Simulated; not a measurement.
# LaBi (Fm-3m): phonons along a line and the smearing

Does LaBi (Fm-3m) have a Kohn anomaly or a soft branch that a wide smearing hides?

Program: an electronic-structure code. Level of theory: DFT PBEsol, scalar-relativistic, plane waves, PAW. Results are calculated unless marked as measured.

### Step 1. Starting point

The structure is cubic, space group Fm-3m (No. 225). The conventional cell has a = 6.565 Å, b = 6.565 Å, c = 6.565 Å, α = 90.00°, β = 90.00°, γ = 90.00°. La has 6 Bi at 3.28 Å nearest. Nearest to Bi lie 6 La at 3.28 Å. Farther neighbours are not listed.

### Step 2. Relaxation

Lattice constant and positions set the bands and the force constants, so the cell is relaxed first.

The input, input.yaml:

```yaml
crystal:
  lattice:
    - [0.0, 3.2825, 3.2825]
    - [3.2825, 0.0, 3.2825]
    - [3.2825, 3.2825, 0.0]
  atoms:
    - { symbol: La, position: [0.0, 0.0, 0.0] }
    - { symbol: Bi, position: [0.5, 0.5, 0.5] }
kpoints:
  mp_grid: { grid: [8, 8, 8] }
hamiltonian:
  xc: pbesol
scf:
  occupations: { method: gaussian, width: 0.1 }
output:
  forces: true
  stress: true
  eigenvalues: true
relax:
  adjacent_minimum: "off"
  f_tol: 0.005
  max_steps: 80
  cell: { stress_tol: 0.05 }
```

On the command line:

```sh
> dft run input.yaml --threads 4 --pin off --max-ram 8192MiB --backend cpu --events-out ev --progress --plain --runs-dir out
```

Numbers of over 12 decimals in the logs are rounded to 6 here.

Log:

```text
[the first part of the log is left out]
  E_xc         = -288.024979
  E_vxc        = -290.870424  (∫ρ·V_xc dr)
  E_paw        = -15839.317192  (= ΣΔE_a)
  E_vpaw       = -353.242642  (= ΣTr[D̂ρ^β])
  E_aug_tail   = -0.000475  (compensation charges beyond the density's cutoff)
  E_ewald      = -2136.814083
  E_core_change = 0.259262  (= ΣΔE_core)
  E_smearing   = -0.001683  (= −TS)
  E_closure    = 0.000000  (closes the sum)
  Σ components = -18405.402056   (vs F -18405.402056, Δ=0.00e0)
--- Forces (eV/Å), atoms counted from 1 ---
  atom   1  La    -0.00000000     0.00000000    -0.00000000
  atom   2  Bi     0.00000000    -0.00000000     0.00000000
  max |Σ_I F_I| component: 9.15e-29 eV/Å
--- Stress (GPa, compression-positive) ---
       -0.000287      -0.000000      -0.000000
       -0.000000      -0.000287      -0.000000
       -0.000000      -0.000000      -0.000287
  P = ⅓ Tr σ = -0.0003 GPa (-0.003 kbar)
--- Band table (eV; the first three rows and the last of 29) ---
  k-point 0: bands = ["-22.4798", "-11.4669", "-11.4669", "-11.4135", "-11.4135", "-11.4135", "-6.0978", "-6.0978", "-6.0978", "-0.3105", "10.4359", "10.4359", "10.4359", "11.3971", "11.3971", "11.3971", "11.9289"]
  k-point 1: bands = ["-22.4774", "-11.4697", "-11.4697", "-11.4135", "-11.4127", "-11.4127", "-6.1546", "-6.0923", "-6.0923", "-0.1636", "9.5115", "9.9458", "9.9458", "11.4046", "11.5583", "11.5583", "12.0781"]
  k-point 2: bands = ["-22.4713", "-11.4765", "-11.4765", "-11.4134", "-11.4104", "-11.4104", "-6.2843", "-6.0788", "-6.0788", "0.2022", "8.1879", "9.2123", "9.2123", "11.4619", "11.8494", "11.8494", "12.2144"]
  k-point 28: bands = ["-22.4597", "-11.4769", "-11.4555", "-11.4101", "-11.4101", "-11.4015", "-6.2546", "-6.2546", "-6.1901", "0.3699", "8.3895", "8.7219", "8.7219", "11.7707", "11.7707", "12.1426", "12.1426"]
--- Relaxed structure (3 steps of the walk, 3 accepted, 1 SCFs on fresh bases) ---
  F+E_penalty+E_count = -18405.40205600 eV   max|allowed force component| = 4.681e-29 eV/Å   (the final SCF, on the basis selected at the relaxed cell)
  cell:  # Å, volume = 70.4720 Å³
    - [0, 3.278401, 3.278401]
    - [3.278401, 0, 3.278401]
    - [3.278401, 3.278401, 0]
  atoms:
    - { symbol: La, position: [0, 0, 0] }
    - { symbol: Bi, position: [0.5, 0.5, 0.5] }
```

It took 2.6 s on 4 threads of Arm Neoverse V2, shared host; peak memory 0.36 GiB.

Relaxation path:

| step | energy less that of the first step (eV) | largest force component (eV/Å) | pressure (GPa) | volume (Å³) |
| --- | --- | --- | --- | --- |
| 1 | 0.0000 | 0.0000 | -0.20 | 70.74 |
| 2 | -0.0001 | 0.0000 | 0.12 | 70.32 |
| 3 | -0.0002 | 0.0000 | 0.00 | 70.47 |
| 4 | -0.0002 | 0.0000 | 0.00 | 70.47 |

The log counts 1 steps on a newly chosen plane-wave basis, not all of them marked here; energy and pressure can jump at such steps.

| conventional cell, symmetrised | before | after | change |
| --- | --- | --- | --- |
| a (Å) | 6.565 | 6.557 | -0.1 % |
| b (Å) | 6.565 | 6.557 | -0.1 % |
| c (Å) | 6.565 | 6.557 | -0.1 % |
| volume (Å³/atom) | 35.37 | 35.24 | -0.4 % |

The relaxed structure:

```cif
data_structure
_symmetry_space_group_name_H-M 'P 1'
_symmetry_Int_Tables_number 1
_cell_length_a 4.6364
_cell_length_b 4.6364
_cell_length_c 4.6364
_cell_angle_alpha 60.000
_cell_angle_beta 60.000
_cell_angle_gamma 60.000
_cell_volume 70.47
loop_
_atom_site_label
_atom_site_type_symbol
_atom_site_fract_x
_atom_site_fract_y
_atom_site_fract_z
_atom_site_occupancy
La1 La 0.00000 0.00000 0.00000 1
Bi2 Bi 0.50000 0.50000 0.50000 1
```

This step gave:

| Property | Result |
| --- | --- |
| pressure | -2.87e-4 GPa |
| volume per atom | 35.24 Å³ |
| metallic on mesh | yes |
| gap on the k-mesh | 0 eV |

The largest force is now zero by symmetry and the largest stress component 2.9e-4 GPa, small enough for phonons.

### Step 3. Wavevectors along a line: Fermi–Dirac smearing of 0.1 eV

The smearing blurs the Fermi surface that screens the phonons; a Fermi–Dirac width is an electronic temperature.

The input, input.yaml:

```yaml
crystal:
  lattice:
    - [0.0, 3.2784014524, 3.2784014524]
    - [3.2784014524, 0.0, 3.2784014524]
    - [3.2784014524, 3.2784014524, 0.0]
  atoms:
    - { symbol: La, position: [0.0, 0.0, 0.0] }
    - { symbol: Bi, position: [0.5, 0.5, 0.5] }
kpoints:
  mp_grid: { grid: [12, 12, 12] }
hamiltonian:
  xc: pbesol
scf:
  occupations: { method: fermi_dirac, width: 0.1 }
output:
  eigenvalues: true
phonons:
  method: dfpt
  qpoints:
    - [0, 0, 0]
    - [0.083333333, 0.0, 0.083333333]
    - [0.166666667, 0.0, 0.166666667]
    - [0.25, 0.0, 0.25]
    - [0.333333333, 0.0, 0.333333333]
    - [0.416666667, 0.0, 0.416666667]
    - [0.5, 0.0, 0.5]
```

Log:

```text
The run solves and reports these wavevectors of phonons.qpoints, in the list's order, at another value: [0.083333333, 0.0, 0.083333333] as [0.083333, 0.0, 0.083333], [0.166666667, 0.0, 0.166666667] as [0.166667, 0.0, 0.166667], [0.333333333, 0.0, 0.333333333] as [0.333333, 0.0, 0.333333], [0.416666667, 0.0, 0.416666667] as [0.416667, 0.0, 0.416667].
[...]
Crystal: 2 atoms, lattice volume = 70.472 Å³
Basis set: ecut = 420 eV, 1411 PW (Γ), exchange–correlation on 64×64×64 points (8 copies of the dense FFT grid, shifted against one another)
Bands: 17, of which v1, the nominal top of the filled ones, is band 13 counted from 1 (12 counted from 0)
Symmetry: 48 space group operations
k-points: 72 of 1728
[...]
SCF iter   1: F=—  HF=-18405.407964 eV  |F-HF|=—  |Δ(HF+E_count)|=         —  Δρ=1.83e-3  dr2=3.94e-3  ethr=1.77e-3  ⟨swp⟩=4.1  Hψ=5137  notcnv=0
[...]
SCF iter   9: F=-18405.407341 eV  HF=-18405.407341 eV  |F-HF|=3.64e-12  |Δ(HF+E_count)|=  2.18e-11  Δρ=4.19e-8  dr2=1.23e-12  ethr=1.00e-12  ⟨swp⟩=7.0  Hψ=6682  notcnv=0
SCF 1 converged in 9 iterations: F = -18405.407341 eV  dr2 = 1.23e-12
[...]
NSCF: frozen V_eff on 72 k-points
[...]
DFPT response loops at q = (0, 0, 0) (fractional): preconditioner auto → Kerker (q_TF=auto, 2.311 Å⁻¹) (partly filled bands, converged f_vac=0.000); β = 1.00, the filter's whole step (`scf.mixing.beta` (0.50) is not read by the response loops under this deck's `scf.mixing.preconditioner`; to damp them name `kerker` or `kerker_dos`, under which they read `scf.mixing.beta`, and type it under 1.00, their step now; both keys bind the ground state too); Broyden in place of MSR1
[...]
SCF converged after 9 iterations
Free energy (F): -18405.407341 eV
[...]
Internal energy: -18405.395762 eV  (E = F + TS)
E sigma→0 (E₀):  -18405.401551 eV
Entropy (-TS):   -0.011579 eV (-5.789 meV/atom)
Fermi energy:    10.220238 eV
[...]
--- Band table (eV; the first three rows and the last of 72) ---
  k-point 0: bands = [... 9 lower, -0.3123, 10.4355, 10.4355, 10.4355, 11.3976, 11.3976, 11.3976, 11.9311]
  k-point 1: bands = [... 9 lower, -0.2454, 9.9447, 10.1831, 10.1831, 11.4120, 11.4785, 11.4785, 12.0141]
  k-point 2: bands = [... 9 lower, -0.0602, 9.0541, 9.6905, 9.6905, 11.4043, 11.6539, 11.6539, 12.1383]
  k-point 71: bands = [... 9 lower, 0.3680, 8.3888, 8.7213, 8.7213, 11.7722, 11.7722, 12.1449, 12.1449]
--- Phonons (Γ-DFPT): 2 representative perturbations + reference (Σ response iterations 6) ---
  ASR residual: 8.480e-5 → 0.000e0 eV/Å²; symmetrization residual: 6.253e-6 eV/Å²
  ASR residual per site (eV/Å²): 8.48e-5 1.31e-5
  Γ frequencies (cm⁻¹): 0.00 0.00 0.00 109.77 109.77 109.77
  non-analytic LO–TO correction: not included (Born effective charges unavailable; polar crystals: no LO–TO splitting at Γ)
--- Phonons (arbitrary-q DFPT): 7 explicit q-points ---
  q = [0, 0, 0] (of the zone-centre solve; hermiticity 3.38e-6, symmetrization 4.20e-12): -0.00 -0.00 -0.00 109.77 109.77 109.77
  q = [0.083333, 0, 0.083333] (4 solved perturbations in 1608 linear systems a pass and spin channel, the states on 510 of 1728 k-point pairs; hermiticity 2.73e-6, symmetrization 2.80e-10): 11.53 11.53 33.26 110.49 110.49 113.29
[...]
sum rule: each row above includes the acoustic sum rule's correction from the zone centre's row sums; it moved no ω² by more than (0.41 cm⁻¹)²
```

Wall time 4.7 min (4 threads); peak memory 1.8 GiB.

Reading the cycles: dr2 is the Hartree energy of the density residual (eV), the measure of convergence; HF is the Harris–Foulkes estimate of the energy, which meets the free energy F at convergence.

Each wavevector solved by linear response. Table of frequency by |q| along the line:

| \|q\| along the line (Å⁻¹) | mode 1 = mode 2 (cm⁻¹) | mode 3 (cm⁻¹) | mode 4 (cm⁻¹) | mode 5 (cm⁻¹) | mode 6 (cm⁻¹) |
| --- | --- | --- | --- | --- | --- |
| 0.000 | 0 | 0 | 110 | 110 | 110 |
| 0.160 | 11.5 | 33.3 | 110 | 110 | 113 |
| 0.319 | 22.1 | 62.1 | 112 | 112 | 117 |
| 0.479 | 31.6 | 82.2 | 111 | 113 | 113 |
| 0.639 | 39.5 | 82.3 | 111 | 114 | 114 |
| 0.799 | 44.8 | 67.2 | 113 | 113 | 118 |
| 0.958 | 46.8 | 59.1 | 113 | 113 | 122 |

### Step 4. Wavevectors along a line: Fermi–Dirac smearing of 0.25 eV

Each wavevector is solved by itself, so no interpolation smooths a dip of the branch.

input.yaml: that of step 3 with these lines changed.

```diff
@@ -13,3 +13,3 @@
 scf:
-  occupations: { method: fermi_dirac, width: 0.1 }
+  occupations: { method: fermi_dirac, width: 0.25 }
 output:
```

Wider smearing eases the sum over k-points of a metal but moves the result away from its zero-temperature value.

Log:

```text
band count auto-derived: 20 (N_el = 26.0; filled up to band 13; 17 by the electrons, moments and atoms)
[...]
Crystal: 2 atoms, lattice volume = 70.472 Å³
Basis set: ecut = 420 eV, 1411 PW (Γ), exchange–correlation on 64×64×64 points (8 copies of the dense FFT grid, shifted against one another)
Bands: 20, of which v1, the nominal top of the filled ones, is band 13 counted from 1 (12 counted from 0)
Symmetry: 48 space group operations
k-points: 72 of 1728
[...]
SCF iter   1: F=—  HF=-18405.458330 eV  |F-HF|=—  |Δ(HF+E_count)|=         —  Δρ=1.88e-3  dr2=3.73e-3  ethr=1.77e-3  ⟨swp⟩=5.4  Hψ=13601  notcnv=0
automatic band count: the SCF goes on with 27 bands, as 20 were too few: they end inside the smearing window of the response
[...]
SCF iter   2: F=—  HF=-18405.456917 eV  |F-HF|=—  |Δ(HF+E_count)|=   1.41e-3  Δρ=1.27e-3  dr2=2.03e-3  ethr=1.43e-5  ⟨swp⟩=2.0  Hψ=3094  notcnv=0
[...]
SCF iter  10: F=-18405.456585 eV  HF=-18405.456585 eV  |F-HF|=0.00e0  |Δ(HF+E_count)|=  7.28e-12  Δρ=1.67e-8  dr2=1.11e-13  ethr=1.00e-12  ⟨swp⟩=6.1  Hψ=7525  notcnv=0
SCF 1 converged in 10 iterations: F = -18405.456585 eV  dr2 = 1.11e-13
[...]
SCF converged after 10 iterations
Free energy (F): -18405.456585 eV
[...]
Internal energy: -18405.297188 eV  (E = F + TS)
E sigma→0 (E₀):  -18405.376886 eV
Entropy (-TS):   -0.159396 eV (-79.698 meV/atom)
Fermi energy:    10.277755 eV
[...]
--- Band table (eV; the first three rows and the last of 72) ---
  k-point 0: bands = [... 9 lower, -0.3333, 10.4377, 10.4377, 10.4377, 11.4070, 11.4070, 11.4070, 11.9826, ... 10 higher]
  k-point 1: bands = [... 9 lower, -0.2662, 9.9421, 10.1824, 10.1824, 11.4275, 11.4900, 11.4900, 12.0645, ... 10 higher]
  k-point 2: bands = [... 9 lower, -0.0807, 9.0485, 9.6870, 9.6870, 11.4241, 11.6708, 11.6708, 12.1905, ... 10 higher]
  k-point 71: bands = [... 9 lower, 0.3458, 8.3820, 8.7164, 8.7164, 11.8085, 11.8085, 12.2003, 12.2003, ... 10 higher]
[...]
ASR residual: 1.597e-4 → 0.000e0 eV/Å²; symmetrization residual: 5.196e-6 eV/Å²
  ASR residual per site (eV/Å²): 1.60e-4 2.17e-5
  Γ frequencies (cm⁻¹): 0.00 0.00 0.00 113.73 113.73 113.73
[...]
--- Phonons (arbitrary-q DFPT): 7 explicit q-points ---
[...]
```

Elapsed: 6.9 min, on 4 threads; peak memory 2.3 GiB; 27 min of CPU time.

Each wavevector solved by linear response. The frequency by |q| along the line:

| \|q\| along the line (Å⁻¹) | mode 1 = mode 2 (cm⁻¹) | mode 3 (cm⁻¹) | mode 4 (cm⁻¹) | mode 5 (cm⁻¹) | mode 6 (cm⁻¹) |
| --- | --- | --- | --- | --- | --- |
| 0.000 | 0 | 0 | 114 | 114 | 114 |
| 0.160 | 10.9 | 33.1 | 113 | 114 | 114 |
| 0.319 | 21.1 | 61.9 | 111 | 115 | 115 |
| 0.479 | 30.2 | 81.8 | 106 | 116 | 116 |
| 0.639 | 37.7 | 79.4 | 110 | 117 | 117 |
| 0.799 | 42.8 | 64.1 | 117 | 117 | 119 |
| 0.958 | 44.6 | 56.1 | 117 | 117 | 122 |

Against step 3 (now smearing width 0.25 eV), the free energy moves by -24.6 meV an atom.

[end of part 1 of 2]

[Logs are printed without paths, hosts, clocks, repeated set-up lines and the standing remarks that a program may print on its own settings, such as how far it seeks lower states.]

[Hosts, paths, dates, database ids (printed as entryN), source tags and the programs' standing remarks are cut or masked in the printed files.]
